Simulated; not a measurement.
## Pd(111) / 5.0 Å / 3 layers Os(0001) / 4.5 Å / Pd(111) under bias

How does Pd(111) / 5.0 Å / 3 layers Os(0001) / 4.5 Å / Pd(111) conduct as the bias rises, and where does the voltage fall?

Method: plane-wave DFT, PBE, PAW files; density and current solved under bias between two reservoirs (Landauer), atoms on ideal sites; PAW set soft_1.

### Step 1. Set-up

The cell holds 25 atoms: 22 Pd and 3 Os. Its edges and angles: a = 2.751 Å, b = 2.751 Å, c = 72.684 Å, α = 90.0°, β = 90.0°, γ = 120.0°. It derives from Pd and Os. Regions: left lead, 11 atoms (11 Pd); right lead, 11 atoms (11 Pd); film, 3 atoms (3 Os). Vacuum lies along c.

### Step 2. With a voltage probe of 50 meV

The density is solved on a 8×8 mesh with one point along the slab's normal, since vacuum closes the cell; the transmission takes a finer 16×16 mesh, because tunnelling weighs small parts of the zone. The current is taken at 300 K, and the energy step of 0.036 eV resolves that Fermi function; the density is filled with the wider smearing of 0.1 eV, which the coarser mesh needs. The outer part of each lead acts as a reservoir. The middle film gets a voltage probe: a level width of 0.05 eV and a Fermi level of its own, at which no net current enters it.

input.yaml reads:

```yaml
crystal:
  lattice:
    - [2.7505039575, 0.0, 0.0]
    - [-1.3752519787, 2.3820063004, 0.0]
    - [0.0, 0.0, 72.6838699593]
  atoms:
    - { symbol: Pd, position: [0.0, 0.0, 0.0963074752] }
    - { symbol: Pd, position: [0.3333333333, 0.6666666667, 0.1272053494] }
    - { symbol: Pd, position: [0.6666666667, 0.3333333333, 0.1581032237] }
    - { symbol: Pd, position: [0.0, 0.0, 0.189001098] }
    - { symbol: Pd, position: [0.3333333333, 0.6666666667, 0.2198989723] }
    - { symbol: Pd, position: [0.6666666667, 0.3333333333, 0.2507968466] }
    - { symbol: Pd, position: [0.0, 0.0, 0.2816947209] }
    - { symbol: Pd, position: [0.3333333333, 0.6666666667, 0.3125925952] }
    - { symbol: Pd, position: [0.6666666667, 0.3333333333, 0.3434904695] }
    - { symbol: Pd, position: [0.0, 0.0, 0.3743883438] }
    - { symbol: Pd, position: [0.3333333333, 0.6666666667, 0.4052862181] }
    - { symbol: Os, position: [0.6666666667, 0.3333333333, 0.4740772718] }
    - { symbol: Os, position: [0.3333333333, 0.6666666667, 0.5034395527] }
    - { symbol: Os, position: [0.6666666667, 0.3333333333, 0.5328018336] }
    - { symbol: Pd, position: [0.0, 0.0, 0.5947137819] }
    - { symbol: Pd, position: [0.3333333333, 0.6666666667, 0.6256116562] }
    - { symbol: Pd, position: [0.6666666667, 0.3333333333, 0.6565095305] }
    - { symbol: Pd, position: [0.0, 0.0, 0.6874074048] }
    - { symbol: Pd, position: [0.3333333333, 0.6666666667, 0.7183052791] }
    - { symbol: Pd, position: [0.6666666667, 0.3333333333, 0.7492031534] }
    - { symbol: Pd, position: [0.0, 0.0, 0.7801010277] }
    - { symbol: Pd, position: [0.3333333333, 0.6666666667, 0.810998902] }
    - { symbol: Pd, position: [0.6666666667, 0.3333333333, 0.8418967763] }
    - { symbol: Pd, position: [0.0, 0.0, 0.8727946506] }
    - { symbol: Pd, position: [0.3333333333, 0.6666666667, 0.9036925248] }
kpoints:
  mp_grid: { grid: [8, 8, 1] }
hamiltonian:
  xc: pbe
  pseudopotentials: { kind: paw, paw: { folder: soft_1 } }
scf:
  occupations: { method: fermi_dirac, width: 0.1 }
  max_iter: 80
output:
  current_voltage:
    leads: [[4, 5], [18, 19]]
    bias: [0.5]
    kmesh: [16, 16]
    de: 0.036
    electrode_ends: [10, 14]
    voltage_probe: { sites: [11, 13], broadening: 0.05 }
  write_potential: true
  write_density: true
  volumetric_format: npy
```

Run with:

```
$ dft run input.yaml --threads 4 --pin off --max-ram 15360MiB --backend cpu --events-out ev --progress --plain --runs-dir out
```

Numbers of over 12 decimals in the logs are rounded to 6 here.

Output:

```text
Engine: dft, x86_64-unknown-linux-gnu
Pseudopotentials: kind: paw
Pseudopotential: Pd, paw, valence charge 18, recommended cutoff 420 eV (normal), soft_1/Pd.paw
Pseudopotential: Os, paw, valence charge 16, recommended cutoff 420 eV (normal), soft_1/Os.paw
Functional definition: PBE
  parameter kappa = 0.804
  parameter beta = 0.066725
  exchange = pbe_x(kappa = kappa, mu = beta*pi^2/3)
  correlation = pbe_c(beta = beta)
Crystal: 25 atoms, lattice volume = 476.204 Å³
Basis set: ecut = 420 eV, 9309 PW (Γ)
Bands: 267, of which v1, the nominal top of the filled ones, is band 222 counted from 1 (221 counted from 0)
Symmetry: 6 space group operations
Space group: P3m1 (ITA 156), of the structure as read, at distance tolerance 7.8e-5 Å
k-points: 10 of 64 (time reversal used)
Non-local potential: Pd, projectors of the file, l = 0: 2, l = 1: 2, l = 2: 2, l = 3: 1
Non-local potential: Os, projectors of the file, l = 0: 3, l = 1: 2, l = 2: 2, l = 3: 1
PAW form: soft (Blöchl's): semilocal exchange-correlation on the pseudo side does not see the compensation charge
PAW one-centre angular grid: Pd, 590 points (default); XC on 64 Gauss nodes
PAW one-centre angular grid: Os, 590 points (default); XC on 64 Gauss nodes
Initial wavefunctions: pseudopotential atomic-orbital guess
Functional: x = pbe(κ = 0.804, μ = 0.219515), c = pbe(β = 0.066725)
SCF iter   1: F=—  HF=-187602.899187 eV  |F-HF|=—  |Δ(HF+E_count)|=         —  Δρ=1.95e-1  dr2=8.64e3  ethr=3.10e-3  ⟨swp⟩=6.0  Hψ=9637  notcnv=0  defer=106
preconditioner: auto → LDOS  [metal: Δε(μ)=0.013 eV  Ē_g=7.134 eV  σ=0.100 eV  W_gap=0.03  n_scr=140 (ndim 8)  ℏωp=26.6 eV  f_vac=0.206  D(μ)=46.52/eV (n_scr^D=546)  β→1.0]
SCF iter   2: F=—  HF=-187591.089455 eV  |F-HF|=—  |Δ(HF+E_count)|=    1.18e1  Δρ=1.90e-1  dr2=2.10e3  ethr=3.10e-3  ⟨swp⟩=3.1  Hψ=7025  notcnv=0  defer=163
SCF iter   3: F=—  HF=-187557.855740 eV  |F-HF|=—  |Δ(HF+E_count)|=    3.32e1  Δρ=1.96e-2  dr2=1.89e1  ethr=3.10e-3  ⟨swp⟩=3.0  Hψ=5832  notcnv=0  defer=268
SCF iter   4: F=—  HF=-187557.595306 eV  |F-HF|=—  |Δ(HF+E_count)|=   2.60e-1  Δρ=6.58e-3  dr2=1.03e0  ethr=3.10e-3  ⟨swp⟩=2.6  Hψ=3422  notcnv=0  defer=211
SCF iter   5: F=—  HF=-187557.583065 eV  |F-HF|=—  |Δ(HF+E_count)|=   1.22e-2  Δρ=2.83e-3  dr2=3.07e-1  ethr=2.32e-4  ⟨swp⟩=2.1  Hψ=3838  notcnv=0  defer=211
SCF iter   6: F=—  HF=-187557.581260 eV  |F-HF|=—  |Δ(HF+E_count)|=   1.81e-3  Δρ=7.64e-4  dr2=3.45e-2  ethr=6.91e-5  ⟨swp⟩=1.6  Hψ=2856  notcnv=0  defer=211
SCF iter   7: F=—  HF=-187557.582309 eV  |F-HF|=—  |Δ(HF+E_count)|=   1.05e-3  Δρ=3.20e-4  dr2=1.65e-3  ethr=7.78e-6  ⟨swp⟩=1.7  Hψ=3101  notcnv=0  defer=211
SCF iter   8: F=—  HF=-187557.582323 eV  |F-HF|=—  |Δ(HF+E_count)|=   1.42e-5  Δρ=1.39e-4  dr2=4.97e-4  ethr=3.72e-7  ⟨swp⟩=2.1  Hψ=3783  notcnv=0  defer=211
SCF iter   9: F=—  HF=-187557.582295 eV  |F-HF|=—  |Δ(HF+E_count)|=   2.85e-5  Δρ=7.60e-5  dr2=7.60e-5  ethr=1.12e-7  ⟨swp⟩=1.9  Hψ=3014  notcnv=0  defer=211
SCF iter  10: F=—  HF=-187557.583280 eV  |F-HF|=—  |Δ(HF+E_count)|=   9.85e-4  Δρ=3.07e-5  dr2=2.13e-5  ethr=1.71e-8  ⟨swp⟩=2.0  Hψ=3515  notcnv=0  defer=211
SCF iter  11: F=—  HF=-187557.583279 eV  |F-HF|=—  |Δ(HF+E_count)|=   3.01e-7  Δρ=1.47e-5  dr2=3.11e-6  ethr=4.79e-9  ⟨swp⟩=1.4  Hψ=2829  notcnv=0  defer=211
SCF iter  12: F=—  HF=-187557.583279 eV  |F-HF|=—  |Δ(HF+E_count)|=   4.29e-8  Δρ=6.46e-6  dr2=5.93e-7  ethr=7.00e-10  ⟨swp⟩=2.0  Hψ=3440  notcnv=0  defer=211
SCF iter  13: F=—  HF=-187557.583279 eV  |F-HF|=—  |Δ(HF+E_count)|=   3.26e-8  Δρ=2.28e-6  dr2=1.16e-7  ethr=1.34e-10  ⟨swp⟩=2.0  Hψ=3517  notcnv=0  defer=211
SCF iter  14: F=-187557.583279 eV  HF=-187557.583279 eV  |F-HF|=1.36e-8  |Δ(HF+E_count)|=   2.76e-9  Δρ=9.00e-7  dr2=1.46e-8  ethr=2.25e-11  ⟨swp⟩=12.0  Hψ=8503  notcnv=0
SCF 1 converged in 14 iterations: F = -187557.583279 eV  dr2 = 1.46e-8
  greatest PAW one-centre occupation: 1.000 electrons in one spin orbital (limit 2), on the Os atom at site 12 (counted from 0), in its partial waves of l = 0
bias +0 V, iteration  1: dr2 2.69e-1 eV, mean Fermi level 14.5188 eV
bias +0 V, iteration  2: dr2 8.84e-3 eV, mean Fermi level 14.5163 eV
bias +0 V, iteration  3: dr2 2.85e-3 eV, mean Fermi level 14.5207 eV
bias +0 V, iteration  4: dr2 3.49e-4 eV, mean Fermi level 14.5182 eV
bias +0 V, iteration  5: dr2 5.51e-5 eV, mean Fermi level 14.5187 eV
bias +0 V, iteration  6: dr2 1.06e-5 eV, mean Fermi level 14.5189 eV
bias +0 V, iteration  7: dr2 1.42e-6 eV, mean Fermi level 14.5188 eV
bias +0 V, iteration  8: dr2 1.99e-7 eV, mean Fermi level 14.5188 eV
bias +0 V, iteration  9: dr2 3.61e-8 eV, mean Fermi level 14.5188 eV
transmission: 138 of 1380 steps passed
transmission: 276 of 1380 steps passed
[...]
transmission: 1380 of 1380 steps passed
bias +0.5 V, iteration  1: dr2 2.93e3 eV, mean Fermi level 14.5691 eV
bias +0.5 V, iteration  2: dr2 6.73e2 eV, mean Fermi level 14.5247 eV
bias +0.5 V, iteration  3: dr2 1.56e1 eV, mean Fermi level 14.5370 eV
bias +0.5 V, iteration  4: dr2 2.44e0 eV, mean Fermi level 14.5338 eV
bias +0.5 V, iteration  5: dr2 7.83e-3 eV, mean Fermi level 14.5315 eV
bias +0.5 V, iteration  6: dr2 1.90e-2 eV, mean Fermi level 14.5318 eV
bias +0.5 V, iteration  7: dr2 2.00e-3 eV, mean Fermi level 14.5320 eV
bias +0.5 V, iteration  8: dr2 1.80e-4 eV, mean Fermi level 14.5321 eV
bias +0.5 V, iteration  9: dr2 1.72e-5 eV, mean Fermi level 14.5320 eV
bias +0.5 V, iteration 10: dr2 1.84e-6 eV, mean Fermi level 14.5320 eV
bias +0.5 V, iteration 11: dr2 2.63e-7 eV, mean Fermi level 14.5320 eV
bias +0.5 V, iteration 12: dr2 1.94e-7 eV, mean Fermi level 14.5320 eV
bias +0.5 V, iteration 13: dr2 1.12e-8 eV, mean Fermi level 14.5320 eV
transmission: 141 of 1410 steps passed
transmission: 282 of 1410 steps passed
[...]
transmission: 1410 of 1410 steps passed
bias +0.5 V, iteration  1: dr2 7.81e-1 eV, mean Fermi level 14.5284 eV
bias +0.5 V, iteration  2: dr2 8.87e-2 eV, mean Fermi level 14.5275 eV
bias +0.5 V, iteration  3: dr2 2.83e-3 eV, mean Fermi level 14.5252 eV
bias +0.5 V, iteration  4: dr2 8.59e-5 eV, mean Fermi level 14.5257 eV
bias +0.5 V, iteration  5: dr2 6.12e-6 eV, mean Fermi level 14.5256 eV
bias +0.5 V, iteration  6: dr2 4.92e-6 eV, mean Fermi level 14.5257 eV
bias +0.5 V, iteration  7: dr2 4.21e-7 eV, mean Fermi level 14.5256 eV
bias +0.5 V, iteration  8: dr2 1.04e-7 eV, mean Fermi level 14.5256 eV
bias +0.5 V, iteration  9: dr2 2.71e-8 eV, mean Fermi level 14.5256 eV
transmission: 141 of 1410 steps passed
transmission: 282 of 1410 steps passed
[...]
transmission: 1410 of 1410 steps passed
bias +0.5 V, iteration  1: dr2 2.27e-1 eV, mean Fermi level 14.5276 eV
bias +0.5 V, iteration  2: dr2 3.98e-2 eV, mean Fermi level 14.5280 eV
bias +0.5 V, iteration  3: dr2 6.06e-4 eV, mean Fermi level 14.5294 eV
bias +0.5 V, iteration  4: dr2 2.17e-5 eV, mean Fermi level 14.5291 eV
bias +0.5 V, iteration  5: dr2 2.28e-6 eV, mean Fermi level 14.5291 eV
bias +0.5 V, iteration  6: dr2 1.23e-6 eV, mean Fermi level 14.5291 eV
bias +0.5 V, iteration  7: dr2 1.13e-7 eV, mean Fermi level 14.5291 eV
bias +0.5 V, iteration  8: dr2 2.41e-8 eV, mean Fermi level 14.5291 eV
transmission: 141 of 1410 steps passed
transmission: 282 of 1410 steps passed
[...]
transmission: 1410 of 1410 steps passed
WARN: The output density's exchange-correlation potential varies sharply where the density is thin. Do not read a vacuum level from v_tot or v_xc, or from such a field of the output density. On a cell that repeats whose density bears no net charge and no dipole along the vacuum's axis use v_es (v_loc + v_h of the components); under efield.dipole_correction with no amplitude use v_es + v_field, which holds any externa [...]
SCF converged after 14 iterations
Free energy (F): -187557.583279 eV
Harris-Foulkes:  -187557.583279 eV  (|F-HF|=1.36e-8)
Internal energy: -187556.136077 eV  (E = F + TS)
E sigma→0 (E₀):  -187556.859678 eV
Entropy (-TS):   -1.447202 eV (-57.888 meV/atom)
Fermi energy:    14.515333 eV
--- Per-component energies (eV) ---
  E_band       = -5818.092478
  E_kinetic    = 11341.347224
  E_local      = -656010.633490  (includes V_loc(G=0)·N_el)
  E_nonlocal   = 8746.661975
  E_hartree    = 322413.491283
  E_xc         = -3744.145328
  E_vxc        = -4585.921672  (∫ρ·V_xc dr)
  E_paw        = -110981.372387  (= ΣΔE_a)
  E_vpaw       = -10136.578848  (= ΣTr[D̂ρ^β])
  E_aug_tail   = 0.006641  (compensation charges beyond the density's cutoff)
  E_ewald      = 240678.508004
  E_smearing   = -1.447202  (= −TS)
  E_closure    = -0.000000  (closes the sum)
  Σ components = -187557.583279   (vs F -187557.583279, Δ=0.00e0)
--- Band table (eV; the first three rows and the last of 10) ---
  k-point 0: bands = [... 218 lower, 13.7701, 13.7701, 13.7701, 13.7701, 13.8354, 13.9732, 14.0114, 14.0114, ... 41 higher]
  k-point 1: bands = [... 218 lower, 13.4656, 13.5795, 13.5840, 13.5842, 13.6586, 13.7919, 13.7919, 13.8679, ... 41 higher]
  k-point 2: bands = [... 218 lower, 13.7204, 13.8082, 13.8441, 13.8441, 13.9716, 14.0194, 14.0529, 14.0532, ... 41 higher]
  k-point 9: bands = [... 218 lower, 14.4544, 14.4681, 14.4683, 15.3770, 15.3893, 15.7235, 16.4575, 19.3352, ... 41 higher]
--- Current–voltage curve ---
  leads      : [4, 5] from 7.00 to 29.46 and [18, 19] from 43.23 to 65.68 Å, reservoirs outside 21.29 and 51.39
  electrodes : end at 29.46 and 43.23 Å
  density    : 298 bands, filled at a thermal energy of 1.000e-1 eV; current at 300 K
  bias (V)   current (A)   every other point   every other energy   edges, levels   drop (V)   electrons moved   misfit (meV)   iterations
        +0      0.0000e0            0.0000e0             0.0000e0        0.0000e0     +0.000            0.00e0           28.0   9
      +0.5     3.4123e-6           2.5564e-6            3.4123e-6      6.5534e-10     +0.489           5.19e-3           28.3   30
  At 0 V the conductance is 6.9977e-6 S, 1.0681e14 S/m².
```

Run time: 7.6 min. Hardware: 4 threads of Intel Xeon Platinum 8488C (Sapphire Rapids), shared host; peak memory 3.5 GiB.

The column dr2 measures how far the density is from self-consistency, as an energy; F and HF (Harris–Foulkes) agree once it is small.

Numbers from this step:

```yaml
free_energy: -187557.5833 eV
energy_at_zero_smearing: -187556.8597 eV
fermi_energy: 14.52 eV
conductance_at_0_v: 1.07e14 S/m²
conductance_at_0_v_per_cell: 0.09032 G₀
current_at_0p5_v: 3.41e-6 A
voltage_drop_at_0p5_v: 0.4891 V
cell_area: 6.552 Å²
i_v_at_the_lowest_positive_bias_per_cell: 0.08808 G₀
```

Cell area 6.552 Å². Table of current through one cell, I by bias:

| bias (V) | current through one cell, I (μA) |
| --- | --- |
| 0.000 | 0 |
| 0.500 | 3.41 |

Curves for up to five of the biases; the window between the two Fermi levels is ±V/2. The transmission per spin, zone mean by energy, zero at the mean Fermi level; read off at these points:

| energy (eV) | 0 V | 0.5 V |
| --- | --- | --- |
| -0.540 | - | 0.0304 |
| -0.504 | - | 0.0384 |
| -0.468 | - | 0.0290 |
| -0.432 | - | 0.0278 |
| -0.396 | - | 0.0335 |
| -0.360 | - | 0.0391 |
| -0.324 | - | 0.0469 |
| -0.288 | 0.0462 | 0.0499 |
| -0.252 | 0.0449 | 0.0537 |
| -0.216 | 0.0454 | 0.0600 |
| -0.180 | 0.0501 | 0.0643 |
| -0.144 | 0.0546 | 0.0662 |
| -0.108 | 0.0533 | 0.0664 |
| -0.072 | 0.0580 | 0.0667 |
| -0.036 | 0.0589 | 0.0652 |
| 0.000 | 0.0595 | 0.0597 |
| 0.036 | 0.0593 | 0.0524 |
| 0.072 | 0.0554 | 0.0467 |
| 0.108 | 0.0489 | 0.0443 |
| 0.144 | 0.0427 | 0.0421 |
| 0.180 | 0.0394 | 0.0407 |
| 0.216 | 0.0391 | 0.0384 |
| 0.252 | 0.0387 | 0.0364 |
| 0.288 | 0.0394 | 0.0324 |
| 0.324 | - | 0.0258 |
| 0.360 | - | 0.0197 |
| 0.396 | - | 0.0154 |
| 0.432 | - | 0.0126 |
| 0.468 | - | 0.0114 |
| 0.504 | - | 0.0110 |
| 0.540 | - | 0.0122 |

Table of open channels of the leads at 0 V, zone mean by energy, zero at the Fermi level:

| energy (eV) | channels left | channels right |
| --- | --- | --- |
| -0.288 | 1.95 | 1.95 |
| -0.252 | 1.95 | 1.95 |
| -0.216 | 1.97 | 1.97 |
| -0.180 | 1.92 | 1.92 |
| -0.144 | 1.83 | 1.83 |
| -0.108 | 1.78 | 1.78 |
| -0.072 | 1.59 | 1.59 |
| -0.036 | 1.41 | 1.41 |
| 0.000 | 1.18 | 1.18 |
| 0.036 | 1.11 | 1.11 |
| 0.072 | 0.988 | 0.988 |
| 0.108 | 0.965 | 0.965 |
| 0.144 | 1.01 | 1.01 |
| 0.180 | 0.777 | 0.777 |
| 0.216 | 0.754 | 0.754 |
| 0.252 | 0.648 | 0.648 |
| 0.288 | 0.496 | 0.496 |

Table of Hartree potential energy less that at 0 V, planar mean, 0.5 V by z:

| z (Å) | Hartree potential energy less that at 0 V, planar mean, 0.5 V (eV) |
| --- | --- |
| 0.0 | 0.0059 |
| 2.5 | 0.122 |
| 5.0 | 0.234 |
| 7.5 | 0.260 |
| 10.0 | 0.260 |
| 12.5 | 0.258 |
| 15.0 | 0.256 |
| 17.5 | 0.255 |
| 20.0 | 0.255 |
| 22.5 | 0.257 |
| 25.0 | 0.259 |
| 27.5 | 0.258 |
| 30.0 | 0.252 |
| 32.5 | -0.00616 |
| 35.0 | -0.0713 |
| 37.5 | -0.0736 |
| 40.0 | -0.0733 |
| 42.5 | -0.229 |
| 45.0 | -0.235 |
| 47.5 | -0.237 |
| 50.0 | -0.238 |
| 52.5 | -0.237 |
| 55.0 | -0.236 |
| 57.5 | -0.236 |
| 60.0 | -0.237 |
| 62.5 | -0.239 |
| 65.0 | -0.240 |
| 67.5 | -0.223 |
| 70.0 | -0.118 |
| 72.5 | -0.00259 |

The biased cycles converged, and the potential of a lead differs from one period to the next by at most 28 meV, within some hundredths of an eV as wanted.

By hand: at 0.5 V the transmission averages 0.0548 per spin between −V/2 and V/2, so I ≈ G0 T V = 7.748×10⁻⁵ S × 0.0548 × 0.5 V = 2.1e-6 A, against 3.4e-6 A from the program's sum. The listed transmission is the coherent part alone; the rest of the current passes by way of the voltage probe.

(Part 1 of 2 ends here.)

[Logs are printed without paths, hosts, clocks, repeated set-up lines and the standing remarks that a program may print on its own settings, such as how far it seeks lower states.]

[Hosts, paths, dates, database ids (printed as entryN), source tags and the programs' standing remarks are cut or masked in the printed files.]
